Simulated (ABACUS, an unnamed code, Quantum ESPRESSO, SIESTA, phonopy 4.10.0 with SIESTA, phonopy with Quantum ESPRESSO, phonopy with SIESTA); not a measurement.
# CsCdH3 (Pm-3m): modes at Γ in several programs, part 2 of 2

Is this structure of CsCdH3 (Pm-3m) stable at the zone centre, and do the programs agree?

Quantum ESPRESSO 7.5; DFT LDA, plane waves, GBRV ultrasoft pseudopotentials (first level; the others are named where they enter).

So far. Step 2 (A first look): No gap opens on this mesh, so smearing is kept; the start stands at -6.8 GPa. Step 5 (From forces to phonons, Quantum ESPRESSO LDA (own cell)): The lowest optical mode at Γ lies at 95 cm⁻¹.

The structure was built from a prototype and need not be the compound's stable phase.

## Step 6: The level's own cell, ABACUS LDA

A level has its own equilibrium cell, which is sought here; levels that aren't relaxed below take the first one's cell. Plane waves with PseudoDojo NC potentials: the basis doesn't move with the atoms and converges with the cutoff.

This step: DFT LDA, scalar-relativistic, plane waves, PseudoDojo norm-conserving pseudopotentials (ABACUS 3.10.1).

relax.py reads:

```python
import os
import numpy as np
from ase.io import read, write
import re
import subprocess
from ase.calculators.calculator import Calculator, all_changes
from ase.data import atomic_masses, atomic_numbers
from ase.units import Bohr, GPa
from ase.constraints import FixSymmetry
from ase.optimize import BFGS
from ase.filters import FrechetCellFilter

INPUT = """INPUT_PARAMETERS
calculation scf
basis_type pw
dft_functional lda
ecutwfc 107.0
pseudo_dir ../pseudo
smearing_method fd
smearing_sigma 0.00735
scf_thr 1e-10
scf_nmax 200
mixing_type broyden
mixing_beta 0.5
symmetry 1
cal_force 1
cal_stress 1
"""
KPT = "K_POINTS\n0\nGamma\n8 8 8 0 0 0\n"


class Abacus(Calculator):
    implemented_properties = ['energy', 'free_energy', 'forces', 'stress']

    def calculate(self, atoms=None, properties=None, system_changes=all_changes):
        super().calculate(atoms, properties, system_changes)
        a, d = self.atoms, self.directory
        elements = list(dict.fromkeys(a.symbols))
        stru = 'ATOMIC_SPECIES\n' + ''.join(f'{e} {atomic_masses[atomic_numbers[e]]:.4f} {e}.upf\n' for e in elements)
        stru += f'\nLATTICE_CONSTANT\n{1 / Bohr:.10f}\n\nLATTICE_VECTORS\n' + ''.join('%.10f %.10f %.10f\n' % tuple(v) for v in a.cell)
        stru += '\nATOMIC_POSITIONS\nDirect\n'
        for e in elements:
            x = a.get_scaled_positions(wrap=False)[a.symbols == e]
            stru += f'\n{e}\n0.0\n{len(x)}\n' + ''.join('%.10f %.10f %.10f 1 1 1\n' % tuple(v) for v in x)
        os.makedirs(d, exist_ok=True)
        for name, text in (('INPUT', INPUT), ('KPT', KPT), ('STRU', stru)):
            open(f'{d}/{name}', 'w').write(text)
        subprocess.run('abacus > abacus.out', shell=True, cwd=d, check=True)
        log = open(f'{d}/OUT.ABACUS/running_scf.log').read()
        if 'convergence has not been achieved' in log:
            raise RuntimeError('SCF not converged')
        rows = lambda head, n, k: np.array([l.split()[-3:] for l in log.split(head)[-1].split('\n') if len(l.split()) == k and re.search(r'\d\.\d', l)][:n], float)
        self.results['energy'] = self.results['free_energy'] = float(re.findall(r'!FINAL_ETOT_IS\s+(\S+)', log)[-1])
        self.results['forces'] = rows('TOTAL-FORCE (eV/Angstrom)', len(a), 4)
        if 'TOTAL-STRESS' in log:
            self.results['stress'] = -rows('TOTAL-STRESS (KBAR)', 3, 3).flat[[0, 4, 8, 5, 2, 1]] * 0.1 * GPa


def calculator(label):
    return Abacus(directory=label)

atoms = read('POSCAR')
atoms.set_constraint(FixSymmetry(atoms, symprec=1e-3))
atoms.calc = calculator('relax')
opt = BFGS(FrechetCellFilter(atoms), trajectory='relax.traj')
if not opt.run(fmax=0.002, steps=80):
    raise RuntimeError('relaxation not converged')
print('cell', atoms.cell.cellpar().round(4), 'volume per atom', round(atoms.get_volume() / len(atoms), 4))
```

POSCAR reads:

```
Cs Cd H 
 1.0000000000000000
     4.1619814999999996    0.0000000000000000    0.0000000000000000
     0.0000000000000000    4.1619814999999996    0.0000000000000000
     0.0000000000000000    0.0000000000000000    4.1619814999999996
 Cs  Cd  H  
   1   1   3
Direct
  0.0000000000000000  0.0000000000000000  0.0000000000000000
  0.5000000000000000  0.5000000000000000  0.5000000000000000
  0.5000000000000000  0.5000000000000000  0.0000000000000000
  0.5000000000000000  0.0000000000000000  0.5000000000000000
  0.0000000000000000  0.5000000000000000  0.5000000000000000
```

On the command line:

```console
OMP_NUM_THREADS=2 python relax.py
```

The log of the run:

```text
Info: Local MPI proc number: 1,OpenMP thread number: 2,Total thread number: 2,Local thread limit: 96
Info: Local MPI proc number: 1,OpenMP thread number: 2,Total thread number: 2,Local thread limit: 96
```

The run was cut off at its time limit.

The time allotted to this level ran out, so this level gives no phonons.

## Step 7: Forces on displaced atoms, SIESTA LDA DZP

Strictly confined atomic orbitals (DZP) keep the basis small; forces then carry an error of the basis and a ripple from the real-space grid.

This step: DFT LDA, numerical atomic orbitals (DZP), PseudoDojo norm-conserving pseudopotentials converted to PSML (SIESTA 5.4.2).

forces.py reads:

```python
import os
import numpy as np
from ase.io import read, write
from ase.units import Rydberg
from ase.calculators.siesta import Siesta
from ase.calculators.siesta.parameters import Species
from glob import glob

def calculator(label):
    return Siesta(label='siesta', directory=label, command='mpirun -n 2 siesta < PREFIX.fdf > PREFIX.out', xc='PW92', basis_set='DZP',
                  energy_shift=0.002 * Rydberg, mesh_cutoff=800 * Rydberg, spin='non-polarized', pseudo_path=os.path.abspath('pseudo'), symlink_pseudos=True,
                  species=[Species(symbol=e, basis_set='DZP', pseudopotential=e + '.psml') for e in ['Cs', 'Cd', 'H']],
                  fdf_arguments={'kgrid.MonkhorstPack': ['8 0 0 0.0', '0 8 0 0.0', '0 0 8 0.0'], 'SCF.DM.Tolerance': 1e-6, 'MaxSCFIterations': 200, 'SCF.MustConverge': True,
                                 'ElectronicTemperature': '0.1 eV', 'SCF.Mixer.Weight': 0.2, 'SCF.Mixer.History': 8, 'Diag.ParallelOverK': True,
                                 'Grid.CellSampling': ['0.5 0.5 0.0', '0.5 0.0 0.5', '0.0 0.5 0.5']})

forces = []
for name in sorted(glob('POSCAR-*')):
    atoms = read(name, format='vasp')
    atoms.calc = calculator(name.replace('POSCAR', 'disp'))
    forces.append(atoms.get_forces())
    print(name, 'energy', round(atoms.get_potential_energy(), 6), 'eV  largest force', round(float(abs(forces[-1]).max()), 5), 'eV/A', flush=True)
np.save('forces.npy', np.array(forces))
```

POSCAR is that of step 6.

displace.py reads:

```python
import phonopy
from phonopy.interface.calculator import read_crystal_structure, write_supercells_with_displacements

cell, info = read_crystal_structure('POSCAR', interface_mode='vasp')
ph = phonopy.Phonopy(cell, supercell_matrix=[1, 1, 1], primitive_matrix='P')
ph.generate_displacements(distance=0.01)
write_supercells_with_displacements('vasp', ph.supercell, ph.supercells_with_displacements)
ph.save('phonopy_disp.yaml')
print(len(ph.supercells_with_displacements), 'displaced supercells of', len(ph.supercell), 'atoms')
```

On the command line:

```console
python displace.py
python forces.py
```

The log of the run:

```text
POSCAR-001 energy -5453.799595 eV  largest force 0.05254 eV/A
POSCAR-002 energy -5453.799727 eV  largest force 0.02642 eV/A
POSCAR-003 energy -5453.799735 eV  largest force 0.01993 eV/A
```

Hardware: 2 MPI ranks.

Worked out from the results:

- net force left over, by displaced cell: 6.00e-5, 1.60e-4, 2.00e-5 eV/Å

The largest force components lie between 0.020 and 0.053 eV/Å.

## Step 8: From forces to phonons, SIESTA LDA DZP

phonons.py reads:

```python
import numpy as np
import phonopy

ph = phonopy.load('phonopy_disp.yaml', produce_fc=False, is_nac=False)
f = np.load('forces.npy')
ph.forces = f - f.mean(axis=1, keepdims=True)
ph.produce_force_constants()
ph.symmetrize_force_constants()
ph.run_qpoints([[0, 0, 0]])
print('THz', np.round(ph.qpoints.frequencies[0], 3))
ph.set_irreps([0, 0, 0], degeneracy_tolerance=0.05)
ph.show_irreps()
```

On the command line:

```console
python phonons.py
```

The log of the run:

```text
THz [-0.    -0.     0.     3.148  3.148  3.148 18.344 18.344 18.344 22.742
 22.742 22.742 29.682 29.682 29.682]

-------------------------------
  Irreducible representations
-------------------------------
q-point: [0. 0. 0.]
Point group: m-3m
Point group at q-point: m-3m

Original rotation matrices:

     1         2         3         4         5         6
 --------  --------  --------  --------  --------  --------
  1  0  0  -1  0  0   0 -1  0   0  1  0  -1  0  0   1  0  0
  0  1  0   0 -1  0   1  0  0  -1  0  0   0 -1  0   0  1  0
  0  0  1   0  0 -1   0  0  1   0  0 -1   0  0  1   0  0 -1

     7         8         9        10        11        12
 --------  --------  --------  --------  --------  --------
  0  1  0   0 -1  0   1  0  0  -1  0  0   0 -1  0   0  1  0
 -1  0  0   1  0  0   0 -1  0   0  1  0  -1  0  0   1  0  0
  0  0  1   0  0 -1   0  0 -1   0  0  1   0  0 -1   0  0  1

    13        14        15        16        17        18
 --------  --------  --------  --------  --------  --------
 -1  0  0   1  0  0   0  1  0   0 -1  0   0  0  1   0  0 -1
  0  1  0   0 -1  0   1  0  0  -1  0  0   1  0  0  -1  0  0
  0  0 -1   0  0  1   0  0 -1   0  0  1   0  1  0   0 -1  0

    19        20        21        22        23        24
 --------  --------  --------  --------  --------  --------
  0  0  1   0  0 -1   0  0  1   0  0 -1   0  0  1   0  0 -1
  0 -1  0   0  1  0  -1  0  0   1  0  0   0  1  0   0 -1  0
  1  0  0  -1  0  0   0 -1  0   0  1  0  -1  0  0   1  0  0

    25        26        27        28        29        30
 --------  --------  --------  --------  --------  --------
  0  0 -1   0  0  1   0  0 -1   0  0  1   0  0 -1   0  0  1
  1  0  0  -1  0  0   0 -1  0   0  1  0  -1  0  0   1  0  0
  0 -1  0   0  1  0  -1  0  0   1  0  0   0  1  0   0 -1  0

    31        32        33        34        35        36
 --------  --------  --------  --------  --------  --------
  0  0 -1   0  0  1   0  1  0   0 -1  0   1  0  0  -1  0  0
[...]
37        38        39        40        41        42
 --------  --------  --------  --------  --------  --------
[...]
43        44        45        46        47        48
 --------  --------  --------  --------  --------  --------
[...]
Transformation matrix:

 1.000  0.000  0.000
 0.000  1.000  0.000
 0.000  0.000  1.000

Rotation matrices after transformation matrix:

     E         i        C4        S4       C4^2       sgh
 --------  --------  --------  --------  --------  --------
[...]
C4        S4       C4^2       sgh       C2        sgd
 --------  --------  --------  --------  --------  --------
[...]
C4^2       sgh       C2        sgd       C3        S6
 --------  --------  --------  --------  --------  --------
[...]
C2        sgd       C3        S6        C4        S4
 --------  --------  --------  --------  --------  --------
[...]
C3        S6        C2        sgd       C3        S6
 --------  --------  --------  --------  --------  --------
[...]
C4        S4        C3        S6        C4        S4
 --------  --------  --------  --------  --------  --------
[...]
0  1  0   0 -1  0   0  0  1   0  0 -1   0  0  1   0  0 -1
  1  0  0  -1  0  0   1  0  0  -1  0  0   0 -1  0   0  1  0

    C3        S6        C2        sgd       C3        S6
 --------  --------  --------  --------  --------  --------
  0 -1  0   0  1  0  -1  0  0   1  0  0   0 -1  0   0  1  0
  0  0  1   0  0 -1   0  0  1   0  0 -1   0  0 -1   0  0  1
 -1  0  0   1  0  0   0  1  0   0 -1  0   1  0  0  -1  0  0

    C2        sgd       C3        S6        C4        S4
 --------  --------  --------  --------  --------  --------
 -1  0  0   1  0  0   0  1  0   0 -1  0   1  0  0  -1  0  0
  0  0 -1   0  0  1   0  0 -1   0  0  1   0  0 -1   0  0  1
  0 -1  0   0  1  0  -1  0  0   1  0  0   0  1  0   0 -1  0

Character table:

  1 (  -0.000): T1u
    ( 3,   0.0) ( 3, 180.0) ( 1,   0.0) ( 1, 180.0) ( 1, 180.0) ( 1,   0.0)
    ( 1,   0.0) ( 1, 180.0) ( 1, 180.0) ( 1,   0.0) ( 1, 180.0) ( 1,   0.0)
    ( 1, 180.0) ( 1,   0.0) ( 1, 180.0) ( 1,   0.0) ( 0,   0.0) ( 0,   0.0)
    ( 1, 180.0) ( 1,   0.0) ( 0,   0.0) ( 0,   0.0) ( 1,   0.0) ( 1, 180.0)
    ( 0,   0.0) ( 0,   0.0) ( 1, 180.0) ( 1,   0.0) ( 0,   0.0) ( 0,   0.0)
    ( 1,   0.0) ( 1, 180.0) ( 0,   0.0) ( 0,   0.0) ( 1,   0.0) ( 1, 180.0)
    ( 0,   0.0) ( 0,   0.0) ( 1, 180.0) ( 1,   0.0) ( 0,   0.0) ( 0,   0.0)
    ( 1, 180.0) ( 1,   0.0) ( 0,   0.0) ( 0,   0.0) ( 1,   0.0) ( 1, 180.0)

  4 (   3.148): T1u
    ( 3,   0.0) ( 3, 180.0) ( 1,   0.0) ( 1, 180.0) ( 1, 180.0) ( 1,   0.0)
    ( 1,   0.0) ( 1, 180.0) ( 1, 180.0) ( 1,   0.0) ( 1, 180.0) ( 1,   0.0)
    ( 1, 180.0) ( 1,   0.0) ( 1, 180.0) ( 1,   0.0) ( 0,   0.0) ( 0,   0.0)
    ( 1, 180.0) ( 1,   0.0) ( 0,   0.0) ( 0,   0.0) ( 1,   0.0) ( 1, 180.0)
    ( 0,   0.0) ( 0,   0.0) ( 1, 180.0) ( 1,   0.0) ( 0,   0.0) ( 0,   0.0)
    ( 1,   0.0) ( 1, 180.0) ( 0,   0.0) ( 0,   0.0) ( 1,   0.0) ( 1, 180.0)
    ( 0,   0.0) ( 0,   0.0) ( 1, 180.0) ( 1,   0.0) ( 0,   0.0) ( 0,   0.0)
    ( 1, 180.0) ( 1,   0.0) ( 0,   0.0) ( 0,   0.0) ( 1,   0.0) ( 1, 180.0)

  7 (  18.344): T1u
[...]
10 (  22.742): T2u
[...]
13 (  29.682): T1u
    ( 3,   0.0) ( 3, 180.0) ( 1,   0.0) ( 1, 180.0) ( 1, 180.0) ( 1,   0.0)
    ( 1,   0.0) ( 1, 180.0) ( 1, 180.0) ( 1,   0.0) ( 1, 180.0) ( 1,   0.0)
    ( 1, 180.0) ( 1,   0.0) ( 1, 180.0) ( 1,   0.0) ( 0,   0.0) ( 0,   0.0)
    ( 1, 180.0) ( 1,   0.0) ( 0,   0.0) ( 0,   0.0) ( 1,   0.0) ( 1, 180.0)
    ( 0,   0.0) ( 0,   0.0) ( 1, 180.0) ( 1,   0.0) ( 0,   0.0) ( 0,   0.0)
    ( 1,   0.0) ( 1, 180.0) ( 0,   0.0) ( 0,   0.0) ( 1,   0.0) ( 1, 180.0)
    ( 0,   0.0) ( 0,   0.0) ( 1, 180.0) ( 1,   0.0) ( 0,   0.0) ( 0,   0.0)
    ( 1, 180.0) ( 1,   0.0) ( 0,   0.0) ( 0,   0.0) ( 1,   0.0) ( 1, 180.0)
```

Numbers from this step:

```yaml
highest_optical_zone_centre_mode_no_lo_to_term: 990.1 cm⁻¹
lowest_optical_zone_centre_mode: 105.0 cm⁻¹
```

No LO-TO term; unit eigenvectors of the mass-weighted matrix. Modes at Γ, with each element's share of the kinetic energy:

```
mode  frequency (cm⁻¹)  symmetry  Cs %  Cd %  H %
   1               0.0       T1u    54    45    1
   2               0.0       T1u    54    45    1
   3               0.0       T1u    54    45    1
   4             105.0       T1u    45    55    0
   5             105.0       T1u    45    55    0
   6             105.0       T1u    45    55    0
   7             611.9       T1u     2     0   98
   8             611.9       T1u     2     0   98
   9             611.9       T1u     2     0   98
  10             758.6       T2u     0     0  100
  11             758.6       T2u     0     0  100
  12             758.6       T2u     0     0  100
  13             990.1       T1u     0     0  100
  14             990.1       T1u     0     0  100
  15             990.1       T1u     0     0  100
```

The highest optical mode goes from 950 cm⁻¹ in the first level to 990 cm⁻¹ in the same cell.

## Step 9: Side by side: Quantum ESPRESSO LDA GBRV ultrasoft 40 (own cell) and SIESTA LDA DZP

Both runs label their modes, so like is set beside like.

Worked out from the results:

```yaml
root_mean_square_difference: 50.91 cm⁻¹
largest_difference: 71.79 cm⁻¹
```

Optical modes, paired by symmetry label. Frequencies side by side, by row:

```
q (reciprocal lattice)  mode  Quantum ESPRESSO LDA GBRV ultrasoft 40 (own cell) (cm⁻¹)  SIESTA LDA DZP (cm⁻¹)
                 0 0 0     4                                                     95.19                    105
                 0 0 0     5                                                     95.19                    105
                 0 0 0     6                                                     95.19                    105
                 0 0 0     7                                                     552.6                  611.9
                 0 0 0     8                                                     552.6                  611.9
                 0 0 0     9                                                     552.6                  611.9
                 0 0 0    10                                                     686.8                  758.6
                 0 0 0    11                                                     686.8                  758.6
                 0 0 0    12                                                     686.8                  758.6
                 0 0 0    13                                                     950.1                  990.1
                 0 0 0    14                                                     950.1                  990.1
                 0 0 0    15                                                     950.1                  990.1
```

The largest difference on the solved modes is 71.8 cm⁻¹, 7.6 % of the first level's highest frequency, on a mode that goes from 687 to 759 cm⁻¹.

## Step 10: All levels side by side

Results are set side by side.

Optical modes at the zone centre, no LO-TO term. Levels:

```
                                            level  volume (Å³/atom)  highest (cm⁻¹)  median (cm⁻¹)  lowest optical (cm⁻¹)  imaginary modes
Quantum ESPRESSO LDA GBRV ultrasoft 40 (own cell)             14.42           950.1          619.7                   95.2                0
                                   SIESTA LDA DZP             14.42           990.1          685.3                    105                0
```

The highest mode spans 950.1 to 990.1 cm⁻¹ over the rows.

## Step 11: Outcome

- space group after relaxation: Pm-3m
- highest and lowest optical mode, Quantum ESPRESSO LDA GBRV ultrasoft 40 (own cell): 950 and 95 cm⁻¹
- highest and lowest optical mode, SIESTA LDA DZP: 990 and 105 cm⁻¹
- highest optical zone-centre mode (no LO-TO term) (first level): 950.1 cm⁻¹

In words: With Quantum ESPRESSO LDA the optical modes of CsCdH3 at the zone centre run from 95 to 950 cm⁻¹, so it is stable at Γ. In the first level's cell, SIESTA LDA DZP misses Quantum ESPRESSO LDA GBRV ultrasoft 40 by 5.4 % of its highest frequency (root mean square). No phonons were obtained from ABACUS LDA. No row of the table has an imaginary mode at the zone centre; other wavevectors were not solved. These are harmonic frequencies at zero temperature: anharmonic shifts and linewidths and thermal expansion are left out. Spin-orbit coupling is left out, which can matter for the heavy elements here. In a metal the frequencies hang on the k mesh and the smearing, most of all near Kohn anomalies. The unnamed code's run uses PAW files made for PBE under another functional. The structure is a hypothetical one, built on a prototype. The electrons are smeared by 0.1 eV in the forces, which acts like an electron temperature; in a metal or semimetal, modes can move by several per cent with it and with the k mesh.

[Host names and launcher messages were left out of these logs when they were recorded.]

[Logs are printed without paths, hosts, clocks, repeated set-up lines and the standing remarks that a program may print on its own settings, such as how far it seeks lower states.]

[Hosts, paths, dates, database ids (printed as entryN), source tags and the programs' standing remarks are cut or masked in the printed files.]
